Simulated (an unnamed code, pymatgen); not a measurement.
## Powder pattern of Zn2CoS2O

Space group P3m1 (no. 156), a = 3.5748 Å, c = 8.7744 Å.

```
site  atom    x    y       z
  1b    Zn  1/3  2/3  0.6980
  1c    Zn  2/3  1/3  0.3313
  1a    Co    0    0  0.9708
  1c     S  2/3  1/3  0.5924
  1a     S    0    0  0.2256
  1b     O  1/3  2/3  0.9196
```

A made-up structure: cell and coordinates come from a PBEsol relaxation of a made-up starting structure.

Give the powder pattern for X-rays of λ = 0.7749 Å, 2θ from 0° to 30° (lines of intensity 1 or more; no thermal factor).

| 2θ (°) | d (Å) | I | hkl |
| --- | --- | --- | --- |
| 10.133 | 4.3872 | 3.9 | 002 |
| 15.225 | 2.9248 | 24.6 | 003 |
| 15.253 | 2.9194 | 100.0 | 101 |
| 17.622 | 2.5295 | 20.0 | 012 |
| 20.347 | 2.1936 | 1.2 | 004 |
| 21.001 | 2.1260 | 11.6 | 103 |
| 25.004 | 1.7898 | 37.9 | 104 |
| 25.039 | 1.7874 | 40.6 | 110 |
| 25.510 | 1.7549 | 1.7 | 005 |
| 27.074 | 1.6553 | 1.9 | 112 |
| 29.404 | 1.5267 | 11.2 | 015 |
| 29.434 | 1.5251 | 21.7 | 113 |
| 29.449 | 1.5244 | 14.8 | 021 |

The strongest lines are 101 at 15.25°, 110 at 25.04° and 104 at 25.00°. Calculated with pymatgen: kinematic powder X-ray diffraction, neutral independent atoms without anomalous dispersion, Lorentz-polarisation factor of an unpolarised beam without monochromator. In this Laue class inequivalent planes fall at the same angle; a line is named by one strong member, which may differ between radiations.

Intensity goes as |F|² × multiplicity × Lorentz-polarisation factor, with F = Σ f exp(−B s²) × Σ exp 2πi(hx + ky + lz) over the elements, s = sin θ/λ (f in electrons):

| hkl | s (Å⁻¹) | Zn: f·T × phase sum | Co: f·T × phase sum | S: f·T × phase sum | O: f·T × phase sum | abs F | m | LP | I |
| --- | --- | --- | --- | --- | --- | --- | --- | --- | --- |
| 101 | 0.171 | 25.35 × (1.98+0.18i) | 22.14 × (0.98-0.18i) | 11.93 × (0.10+1.99i) | 6.11 × (-0.02+1.00i) | 79.1 | 6 | 110.6 | 100.0 |
| 113 | 0.328 | 19.73 × (1.83+0.52i) | 16.79 × (0.85-0.52i) | 8.63 × (-0.28-1.88i) | 3.74 × (0.06-1.00i) | 51.7 | 12 | 28.2 | 21.7 |
| 021 | 0.328 | 19.73 × (1.98+0.18i) | 16.79 × (0.98-0.18i) | 8.63 × (0.10+1.99i) | 3.74 × (-0.02+1.00i) | 60.3 | 6 | 28.1 | 14.8 |

For 101, |F| is 77 % of what all atoms in phase would give; for 113 it is 67 %.

What the underlying runs cost (Zn2CoS2O), all on 4 threads of Arm Neoverse V1, shared host:

| program | run | level | atoms | k-mesh | cutoff | wall time |
| --- | --- | --- | --- | --- | --- | --- |
| pymatgen | X-ray powder pattern | – | – | – | – | 1.8 s |
| unnamed code | cell relaxation | PBEsol, spin-polarised | 6 | 9×9×3 | 420 eV | 53 s |

[Logs are printed without paths, hosts, clocks, repeated set-up lines and the standing remarks that a program may print on its own settings, such as how far it seeks lower states.]

[A formula made up here can match a known compound.]
